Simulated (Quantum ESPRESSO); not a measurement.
# Carriers in HfPbS3 (invented, perovskite type), part 4 of 7

Wanted: the gap, valleys, effective masses and constant-relaxation-time transport of HfPbS3 (invented, perovskite type).

Quantum ESPRESSO 7.5; DFT PBE, scalar-relativistic, plane waves, SG15 norm-conserving pseudopotentials.

So far, gap on the ground-state mesh (eV): step 2 (a first look on a coarse mesh) 0.694; step 3 (relaxing the structure) 0.711. The relaxed cell has a = 4.970 Å (conventional setting).

## (5) Band mesh and path

A mesh of 10×10×10 points at fixed density shows where the extrema lie and feeds the interpolation.

nscf.in reads:

```
&control
  verbosity = 'high'
   calculation = 'nscf'
   prefix = 'x'
   outdir = './tmp'
   pseudo_dir = './pseudo'
/
&system
  nbnd = 40
   ibrav = 0
   nat = 5
   ntyp = 3
   ecutwfc = 60.0
   occupations = 'fixed'
/
&electrons
  diago_full_acc = .true.
  diago_thr_init = 1.0d-9
   conv_thr = 1.0d-12
   mixing_beta = 0.7
   electron_maxstep = 100
/
ATOMIC_SPECIES
 Pb    207.2000  Pb.upf
 Hf    178.4900  Hf.upf
 S      32.0600  S.upf
CELL_PARAMETERS angstrom
     4.970055794    0.000000000    0.000000000
     0.000000000    4.970055794    0.000000000
     0.000000000    0.000000000    4.970055794
ATOMIC_POSITIONS crystal
 Pb     0.000000000   0.000000000   0.000000000
 Hf     0.500000000   0.500000000   0.500000000
 S      0.500000000   0.500000000   0.000000000
 S      0.500000000   0.000000000   0.500000000
 S      0.000000000   0.500000000   0.500000000
K_POINTS automatic
 10 10 10 0 0 0
```

Command:

```bash
$ OMP_NUM_THREADS=1 mpirun -n 4 pw.x -nk 4 -in nscf.in > nscf.out
```

Log:

```text
[banner, memory and clock lines left out]
Program PWSCF v.7.5

     Atomic positions and unit cell read from directory:
     ./tmp/x.save/

     Message from routine setup:
     using ibrav=0 with symmetry is DISCOURAGED, use correct ibrav instead

     G-vector sticks info

     bravais-lattice index     =            0
     lattice parameter (alat)  =       9.3920  a.u.
     unit-cell volume          =     828.4769 (a.u.)^3
     number of atoms/cell      =            5
     number of atomic types    =            3
     number of electrons       =        58.00
     number of Kohn-Sham states=           40
     kinetic-energy cutoff     =      60.0000  Ry
     charge density cutoff     =     240.0000  Ry
     Exchange-correlation= PBE
                           (   1   4   3   4   0   0   0)

     celldm(1)=   9.392044  celldm(2)=   0.000000  celldm(3)=   0.000000
     celldm(4)=   0.000000  celldm(5)=   0.000000  celldm(6)=   0.000000

     crystal axes: (cart. coord. in units of alat)
               a(1) = (   1.000000   0.000000   0.000000 )
               a(2) = (   0.000000   1.000000   0.000000 )
               a(3) = (   0.000000   0.000000   1.000000 )

     reciprocal axes: (cart. coord. in units 2 pi/alat)
               b(1) = (  1.000000  0.000000  0.000000 )
               b(2) = (  0.000000  1.000000  0.000000 )
               b(3) = (  0.000000  0.000000  1.000000 )

     PseudoPot. # 1 for Pb read from file:
     ./pseudo/Pb.upf
     Pseudo is Norm-conserving, Zval = 14.0
     Using radial grid of  602 points,  8 beta functions with:
                l(1) =   0
                l(2) =   0
                l(3) =   1
                l(4) =   1
                l(5) =   2
                l(6) =   2
                l(7) =   3
                l(8) =   3

     PseudoPot. # 2 for Hf read from file:
     ./pseudo/Hf.upf
     Pseudo is Norm-conserving, Zval = 26.0
     Using radial grid of  602 points,  8 beta functions with:
                l(1) =   0
                l(2) =   0
                l(3) =   1
                l(4) =   1
                l(5) =   2
                l(6) =   2
                l(7) =   3
                l(8) =   3

     PseudoPot. # 3 for S  read from file:
     ./pseudo/S.upf
     Pseudo is Norm-conserving, Zval =  6.0
     Using radial grid of  602 points,  4 beta functions with:
                l(1) =   0
                l(2) =   0
                l(3) =   1
                l(4) =   1

     atomic species   valence    mass     pseudopotential
     Pb               14.00   207.20000     Pb( 1.00)
     Hf               26.00   178.49000     Hf( 1.00)
     S                 6.00    32.06000     S ( 1.00)

     48 Sym. Ops., with inversion, found

   Cartesian axes

     site n.     atom                  positions (alat units)
         1        Pb     tau(   1) = (   0.0000000   0.0000000   0.0000000  )
         2        Hf     tau(   2) = (   0.5000000   0.5000000   0.5000000  )
         3        S      tau(   3) = (   0.5000000   0.5000000   0.0000000  )
         4        S      tau(   4) = (   0.5000000   0.0000000   0.5000000  )
         5        S      tau(   5) = (   0.0000000   0.5000000   0.5000000  )

   Crystallographic axes

     site n.     atom                  positions (cryst. coord.)
         1        Pb     tau(   1) = (  0.0000000  0.0000000  0.0000000  )
         2        Hf     tau(   2) = (  0.5000000  0.5000000  0.5000000  )
         3        S      tau(   3) = (  0.5000000  0.5000000  0.0000000  )
         4        S      tau(   4) = (  0.5000000  0.0000000  0.5000000  )
         5        S      tau(   5) = (  0.0000000  0.5000000  0.5000000  )

     number of k points=    56
                       cart. coord. in units 2pi/alat
        k(    1) = (   0.0000000   0.0000000   0.0000000), wk =   0.0020000
        k(    2) = (   0.0000000   0.0000000   0.1000000), wk =   0.0120000
        k(    3) = (   0.0000000   0.0000000   0.2000000), wk =   0.0120000
        k(    4) = (   0.0000000   0.0000000   0.3000000), wk =   0.0120000
        k(    5) = (   0.0000000   0.0000000   0.4000000), wk =   0.0120000
        k(    6) = (   0.0000000   0.0000000  -0.5000000), wk =   0.0060000
        [...]

                       cryst. coord.
        k(    1) = (   0.0000000   0.0000000   0.0000000), wk =   0.0020000
        k(    2) = (   0.0000000   0.0000000   0.1000000), wk =   0.0120000
        k(    3) = (   0.0000000   0.0000000   0.2000000), wk =   0.0120000
        k(    4) = (   0.0000000   0.0000000   0.3000000), wk =   0.0120000
        k(    5) = (   0.0000000   0.0000000   0.4000000), wk =   0.0120000
        k(    6) = (   0.0000000   0.0000000  -0.5000000), wk =   0.0060000
        [...]

     Dense  grid:    52035 G-vectors     FFT dimensions: (  48,  48,  48)

     Dynamical RAM for                 wfc:       3.97 MB

     Dynamical RAM for     wfc (w. buffer):       3.97 MB

     Dynamical RAM for           str. fact:       2.38 MB

     Dynamical RAM for           local pot:       0.00 MB

     Dynamical RAM for          nlocal pot:       8.73 MB

     Dynamical RAM for                qrad:       8.96 MB

     Dynamical RAM for          rho,v,vnew:       4.91 MB

     Dynamical RAM for           G-vectors:       3.37 MB

     Dynamical RAM for          h,s,v(r/c):       0.29 MB

     Dynamical RAM for          <psi|beta>:       0.05 MB

     Dynamical RAM for                 psi:       7.94 MB

     Dynamical RAM for                hpsi:       7.94 MB

     Dynamical RAM for      wfcinit/wfcrot:       7.97 MB

     The potential is recalculated from file :
     ./tmp/x.save/charge-density

     Starting wfcs are random

     Band Structure Calculation
     Davidson diagonalization with overlap

     Computing kpt #:     1  of    14 on this pool

     Computing kpt #:     2  of    14 on this pool

     Computing kpt #:     3  of    14 on this pool

     Computing kpt #:     4  of    14 on this pool

     Computing kpt #:     5  of    14 on this pool

     Computing kpt #:     6  of    14 on this pool

     Computing kpt #:     7  of    14 on this pool

     Computing kpt #:     8  of    14 on this pool

     Computing kpt #:     9  of    14 on this pool

     Computing kpt #:    10  of    14 on this pool

     Computing kpt #:    11  of    14 on this pool

     Computing kpt #:    12  of    14 on this pool

     Computing kpt #:    13  of    14 on this pool

     Computing kpt #:    14  of    14 on this pool

     ethr =  1.00E-09,  avg # of iterations = 58.0

     End of band structure calculation

          k = 0.0000 0.0000 0.0000 (  6619 PWs)   bands (ev):

   -52.5936 -21.2507 -21.2507 -21.2507  -7.9548  -7.9548  -7.9430  -7.9430
    -7.9430  -3.4076  -2.4951  -2.4474  -2.4474  -2.4474  -2.4289  -2.4289
    -2.4289  -1.9778  -1.9778   1.8725   6.0484   6.0484   6.0484   8.5379
     8.5379   8.5379   8.9260   8.9260   8.9260  10.5591  10.5591  10.5591
    13.0680  13.0680  13.0680  13.1482  13.1482  14.5957  15.1723  15.1723

          k = 0.0000 0.0000 0.1000 (  6523 PWs)   bands (ev):

   -52.5934 -21.2518 -21.2507 -21.2507  -7.9546  -7.9541  -7.9432  -7.9432
    -7.9430  -3.3688  -2.4951  -2.4474  -2.4473  -2.4473  -2.4386  -2.4288
    -2.4288  -1.9765  -1.9619   1.8305   6.0584   6.0803   6.0803   8.3898
     8.3898   8.4945   8.6550   8.8688   8.8688  10.5660  10.8562  10.8562
    12.6694  12.9515  12.9515  13.1557  13.5008  14.8390  15.3299  15.4116

          k = 0.0000 0.0000 0.2000 (  6523 PWs)   bands (ev):

   -52.5933 -21.2546 -21.2506 -21.2506  -7.9542  -7.9525  -7.9438  -7.9438
    -7.9429  -3.2608  -2.4951  -2.4640  -2.4474  -2.4470  -2.4470  -2.4287
    -2.4287  -1.9731  -1.9265   1.7323   5.9952   6.1751   6.1751   7.9982
     7.9982   8.2200   8.3860   8.8696   8.8696  10.5841  11.4980  11.4980
    11.9869  12.6704  12.6704  13.1716  13.8422  15.5469  15.7766  16.1627

          k = 0.0000 0.0000 0.3000 (  6515 PWs)   bands (ev):

   -52.5933 -21.2581 -21.2506 -21.2506  -7.9537  -7.9504  -7.9446  -7.9446
    -7.9429  -3.1091  -2.5001  -2.4952  -2.4475  -2.4467  -2.4467  -2.4285
    -2.4285  -1.9689  -1.8961   1.6357   5.7188   6.3316   6.3316   7.5618
     7.5618   8.0944   8.2607   8.9232   8.9232  10.6069  11.2742  12.1473
    12.1473  12.4236  12.4236  13.1870  13.9753  16.3385  16.4340  17.5504

     [... levels at further points cut ...]
          k =-0.5000-0.5000-0.5000 (  6488 PWs)   bands (ev):

   -52.5931 -21.2614 -21.2614 -21.2614  -7.9503  -7.9503  -7.9503  -7.9435
    -7.9435  -2.5477  -2.5477  -2.5477  -2.4957  -2.4454  -2.4454  -2.4454
    -1.6807  -1.6807  -1.6807   1.5863   3.9144   5.1870   5.1870   5.1870
     5.8716   5.8716   9.7461   9.7461   9.7461  12.2426  12.2426  12.2426
    14.8444  14.8444  14.8444  15.8795  15.8795  15.8795  17.9484  18.7291

     highest occupied, lowest unoccupied level (ev):     9.7461   10.4574

     XML data file, pseudopotentials, collected wavefunctions
```

The job ended after 64 s (4 MPI ranks of Intel Xeon Platinum 8259CL at 2.50GHz (Skylake/Cascade Lake), shared host; peak memory 0.09 GiB; 4.2 min of CPU time).

This step gave:

```yaml
gap_on_the_band_mesh: 0.7113 eV
```

## (6) Bands along a path

The levels are followed along a path through the zone.

A path through the symmetry points, for the eye.

bands.in, as its differences from nscf.in of step 5:

```diff
@@ -2,3 +2,3 @@
   verbosity = 'high'
-   calculation = 'nscf'
+   calculation = 'bands'
    prefix = 'x'
@@ -36,3 +36,12 @@
  S      0.000000000   0.500000000   0.500000000
-K_POINTS automatic
- 10 10 10 0 0 0
+K_POINTS crystal
+ 50
+   0.000000000  0.000000000  0.000000000 1
+   0.000000000  0.062500000  0.000000000 1
+   0.000000000  0.125000000  0.000000000 1
+   0.000000000  0.187500000  0.000000000 1
+   0.000000000  0.250000000  0.000000000 1
+   0.000000000  0.312500000  0.000000000 1
+   0.000000000  0.375000000  0.000000000 1
+   0.000000000  0.437500000  0.000000000 1
+      [... 42 more points cut here ...]
```

Command:

```bash
$ OMP_NUM_THREADS=1 mpirun -n 4 pw.x -nk 4 -in bands.in > bands.out
```

Log:

```text
[banner, memory and clock lines left out]
Program PWSCF v.7.5

     Atomic positions and unit cell read from directory:
     ./tmp/x.save/

     Message from routine setup:
     using ibrav=0 with symmetry is DISCOURAGED, use correct ibrav instead

     G-vector sticks info

     bravais-lattice index     =            0
     lattice parameter (alat)  =       9.3920  a.u.
     unit-cell volume          =     828.4769 (a.u.)^3
     number of atoms/cell      =            5
     number of atomic types    =            3
     number of electrons       =        58.00
     number of Kohn-Sham states=           40
     kinetic-energy cutoff     =      60.0000  Ry
     charge density cutoff     =     240.0000  Ry
     Exchange-correlation= PBE
                           (   1   4   3   4   0   0   0)

     celldm(1)=   9.392044  celldm(2)=   0.000000  celldm(3)=   0.000000
     celldm(4)=   0.000000  celldm(5)=   0.000000  celldm(6)=   0.000000

     crystal axes: (cart. coord. in units of alat)
               a(1) = (   1.000000   0.000000   0.000000 )
               a(2) = (   0.000000   1.000000   0.000000 )
               a(3) = (   0.000000   0.000000   1.000000 )

     reciprocal axes: (cart. coord. in units 2 pi/alat)
               b(1) = (  1.000000  0.000000  0.000000 )
               b(2) = (  0.000000  1.000000  0.000000 )
               b(3) = (  0.000000  0.000000  1.000000 )

     PseudoPot. # 1 for Pb read from file:
     ./pseudo/Pb.upf
     Pseudo is Norm-conserving, Zval = 14.0
     Using radial grid of  602 points,  8 beta functions with:
                l(1) =   0
                l(2) =   0
                l(3) =   1
                l(4) =   1
                l(5) =   2
                l(6) =   2
                l(7) =   3
                l(8) =   3

     PseudoPot. # 2 for Hf read from file:
     ./pseudo/Hf.upf
     Pseudo is Norm-conserving, Zval = 26.0
     Using radial grid of  602 points,  8 beta functions with:
                l(1) =   0
                l(2) =   0
                l(3) =   1
                l(4) =   1
                l(5) =   2
                l(6) =   2
                l(7) =   3
                l(8) =   3

     PseudoPot. # 3 for S  read from file:
     ./pseudo/S.upf
     Pseudo is Norm-conserving, Zval =  6.0
     Using radial grid of  602 points,  4 beta functions with:
                l(1) =   0
                l(2) =   0
                l(3) =   1
                l(4) =   1

     atomic species   valence    mass     pseudopotential
     Pb               14.00   207.20000     Pb( 1.00)
     Hf               26.00   178.49000     Hf( 1.00)
     S                 6.00    32.06000     S ( 1.00)

     48 Sym. Ops., with inversion, found

   Cartesian axes

     site n.     atom                  positions (alat units)
         1        Pb     tau(   1) = (   0.0000000   0.0000000   0.0000000  )
         2        Hf     tau(   2) = (   0.5000000   0.5000000   0.5000000  )
         3        S      tau(   3) = (   0.5000000   0.5000000   0.0000000  )
         4        S      tau(   4) = (   0.5000000   0.0000000   0.5000000  )
         5        S      tau(   5) = (   0.0000000   0.5000000   0.5000000  )

   Crystallographic axes

     site n.     atom                  positions (cryst. coord.)
         1        Pb     tau(   1) = (  0.0000000  0.0000000  0.0000000  )
         2        Hf     tau(   2) = (  0.5000000  0.5000000  0.5000000  )
         3        S      tau(   3) = (  0.5000000  0.5000000  0.0000000  )
         4        S      tau(   4) = (  0.5000000  0.0000000  0.5000000  )
         5        S      tau(   5) = (  0.0000000  0.5000000  0.5000000  )

     number of k points=    50
                       cart. coord. in units 2pi/alat
        k(    1) = (   0.0000000   0.0000000   0.0000000), wk =   0.0400000
        k(    2) = (   0.0000000   0.0625000   0.0000000), wk =   0.0400000
        k(    3) = (   0.0000000   0.1250000   0.0000000), wk =   0.0400000
        k(    4) = (   0.0000000   0.1875000   0.0000000), wk =   0.0400000
        k(    5) = (   0.0000000   0.2500000   0.0000000), wk =   0.0400000
        k(    6) = (   0.0000000   0.3125000   0.0000000), wk =   0.0400000
        [...]

                       cryst. coord.
        k(    1) = (   0.0000000   0.0000000   0.0000000), wk =   0.0400000
        k(    2) = (   0.0000000   0.0625000   0.0000000), wk =   0.0400000
        k(    3) = (   0.0000000   0.1250000   0.0000000), wk =   0.0400000
        k(    4) = (   0.0000000   0.1875000   0.0000000), wk =   0.0400000
        k(    5) = (   0.0000000   0.2500000   0.0000000), wk =   0.0400000
        k(    6) = (   0.0000000   0.3125000   0.0000000), wk =   0.0400000
        [...]

     Dense  grid:    52035 G-vectors     FFT dimensions: (  48,  48,  48)

     Dynamical RAM for                 wfc:       3.97 MB

     Dynamical RAM for     wfc (w. buffer):       3.97 MB

     Dynamical RAM for           str. fact:       2.38 MB

     Dynamical RAM for           local pot:       0.00 MB

     Dynamical RAM for          nlocal pot:       8.73 MB

     Dynamical RAM for                qrad:       8.96 MB

     Dynamical RAM for          rho,v,vnew:       4.91 MB

     Dynamical RAM for           G-vectors:       3.37 MB

     Dynamical RAM for          h,s,v(r/c):       0.29 MB

     Dynamical RAM for          <psi|beta>:       0.05 MB

     Dynamical RAM for                 psi:       7.94 MB

     Dynamical RAM for                hpsi:       7.94 MB

     Dynamical RAM for      wfcinit/wfcrot:       7.97 MB

     The potential is recalculated from file :
     ./tmp/x.save/charge-density

     Starting wfcs are random

     Band Structure Calculation
     Davidson diagonalization with overlap

     Computing kpt #:     1  of    13 on this pool

     Computing kpt #:     2  of    13 on this pool

     Computing kpt #:     3  of    13 on this pool

     Computing kpt #:     4  of    13 on this pool

     Computing kpt #:     5  of    13 on this pool

     Computing kpt #:     6  of    13 on this pool

     Computing kpt #:     7  of    13 on this pool

     Computing kpt #:     8  of    13 on this pool

     Computing kpt #:     9  of    13 on this pool

     Computing kpt #:    10  of    13 on this pool

     Computing kpt #:    11  of    13 on this pool

     Computing kpt #:    12  of    13 on this pool

     Computing kpt #:    13  of    13 on this pool

     ethr =  1.00E-09,  avg # of iterations = 59.5

     End of band structure calculation

          k = 0.0000 0.0000 0.0000 (  6619 PWs)   bands (ev):

   -52.5936 -21.2507 -21.2507 -21.2507  -7.9548  -7.9548  -7.9430  -7.9430
    -7.9430  -3.4076  -2.4951  -2.4474  -2.4474  -2.4474  -2.4289  -2.4289
    -2.4289  -1.9778  -1.9778   1.8725   6.0484   6.0484   6.0484   8.5379
     8.5379   8.5379   8.9260   8.9260   8.9260  10.5591  10.5591  10.5591
    13.0680  13.0680  13.0680  13.1482  13.1482  14.5957  15.1723  15.1723

          k = 0.0000 0.0625 0.0000 (  6527 PWs)   bands (ev):

   -52.5934 -21.2512 -21.2507 -21.2507  -7.9547  -7.9545  -7.9431  -7.9431
    -7.9430  -3.3922  -2.4951  -2.4474  -2.4473  -2.4473  -2.4328  -2.4289
    -2.4289  -1.9772  -1.9713   1.8555   6.0543   6.0609   6.0609   8.4820
     8.4820   8.5205   8.8093   8.8935   8.8935  10.5619  10.6839  10.6839
    12.8695  13.0209  13.0209  13.1513  13.3354  14.6888  15.2345  15.2680

          k = 0.0000 0.1250 0.0000 (  6523 PWs)   bands (ev):

   -52.5934 -21.2524 -21.2507 -21.2507  -7.9545  -7.9538  -7.9434  -7.9434
    -7.9430  -3.3476  -2.4951  -2.4474  -2.4472  -2.4472  -2.4437  -2.4288
    -2.4288  -1.9758  -1.9540   1.8091   6.0567   6.0981   6.0981   8.3064
     8.3064   8.4718   8.5371   8.8602   8.8602  10.5697  10.9982  10.9982
    12.5133  12.8915  12.8915  13.1593  13.6087  14.9820  15.4165  15.5428

          k = 0.0000 0.1875 0.0000 (  6523 PWs)   bands (ev):

   -52.5933 -21.2542 -21.2507 -21.2507  -7.9543  -7.9527  -7.9438  -7.9438
    -7.9429  -3.2774  -2.4951  -2.4602  -2.4474  -2.4471  -2.4471  -2.4287
    -2.4287  -1.9736  -1.9312   1.7457   6.0136   6.1599   6.1599   8.0528
     8.0528   8.2630   8.4015   8.8653   8.8653  10.5814  11.4100  11.4100
    12.0778  12.7097  12.7097  13.1695  13.8137  15.4474  15.7070  16.0311

     [... levels at further points cut ...]
          k = 0.5000 0.5000 0.0000 (  6496 PWs)   bands (ev):

   -52.5932 -21.2617 -21.2617 -21.2502  -7.9514  -7.9499  -7.9453  -7.9453
    -7.9438  -2.5558  -2.5558  -2.4954  -2.4466  -2.4466  -2.4453  -2.4278
    -2.4111  -1.7516  -1.7516   1.2507   4.6145   5.8536   6.5429   7.1386
     7.1386   7.1960   7.1960   7.5045   9.7418  10.7263  12.3964  12.3964
    13.1529  13.1529  13.5181  13.9464  17.1570  17.1570  17.8149  18.9356

     XML data file, pseudopotentials, collected wavefunctions
```

The job ended after 59 s (4 MPI ranks; peak memory 0.09 GiB).

The electronic bands at the labelled points (eV, zero at the Fermi or highest occupied level of the dense run; v1 is the highest filled band, c1 the lowest empty one):

```
    point     v4     v3     v2     v1    c1    c2    c3    c4
        Γ  -1.21  -0.82  -0.82  -0.82  0.81  0.81  0.81  3.32
  halfway  -1.64  -1.42  -0.85  -0.85  0.85  1.88  2.11  2.11
        X  -1.62  -1.39  -0.74  -0.74  0.71  0.89  2.22  2.22
  halfway  -1.98  -1.91  -1.57  -0.68  1.57  1.73  2.19  2.48
        M  -2.55  -2.55  -2.24   0.00  0.98  2.65  2.65  3.41
  halfway  -1.96  -1.53  -1.36  -0.83  1.52  1.97  2.23  2.24
        Γ  -1.21  -0.82  -0.82  -0.82  0.81  0.81  0.81  3.32
  halfway  -2.49  -0.98  -0.98  -0.67  0.77  2.16  2.16  2.87
        R  -3.87   0.00   0.00   0.00  2.50  2.50  2.50  5.10
  halfway  -3.13  -1.11  -0.81  -0.53  1.49  1.67  2.41  3.37
        X  -1.62  -1.39  -0.74  -0.74  0.71  0.89  2.22  2.22
jump to R  -3.87   0.00   0.00   0.00  2.50  2.50  2.50  5.10
  halfway  -3.29  -0.79  -0.79   0.00  1.85  2.23  2.23  4.35
        M  -2.55  -2.55  -2.24   0.00  0.98  2.65  2.65  3.41
```

On this path the gap is indirect, 0.71 eV, with the valence top at R and the conduction bottom at X. The least direct gap is 0.98 eV.

[end of part 4 of 7]

[Launcher and loader lines and one remark on files are left out of these logs.]

[Logs are printed without paths, hosts, clocks, repeated set-up lines and the standing remarks that a program may print on its own settings, such as how far it seeks lower states.]

[Hosts, paths, dates, database ids (printed as entryN), source tags and the programs' standing remarks are cut or masked in the printed files.]
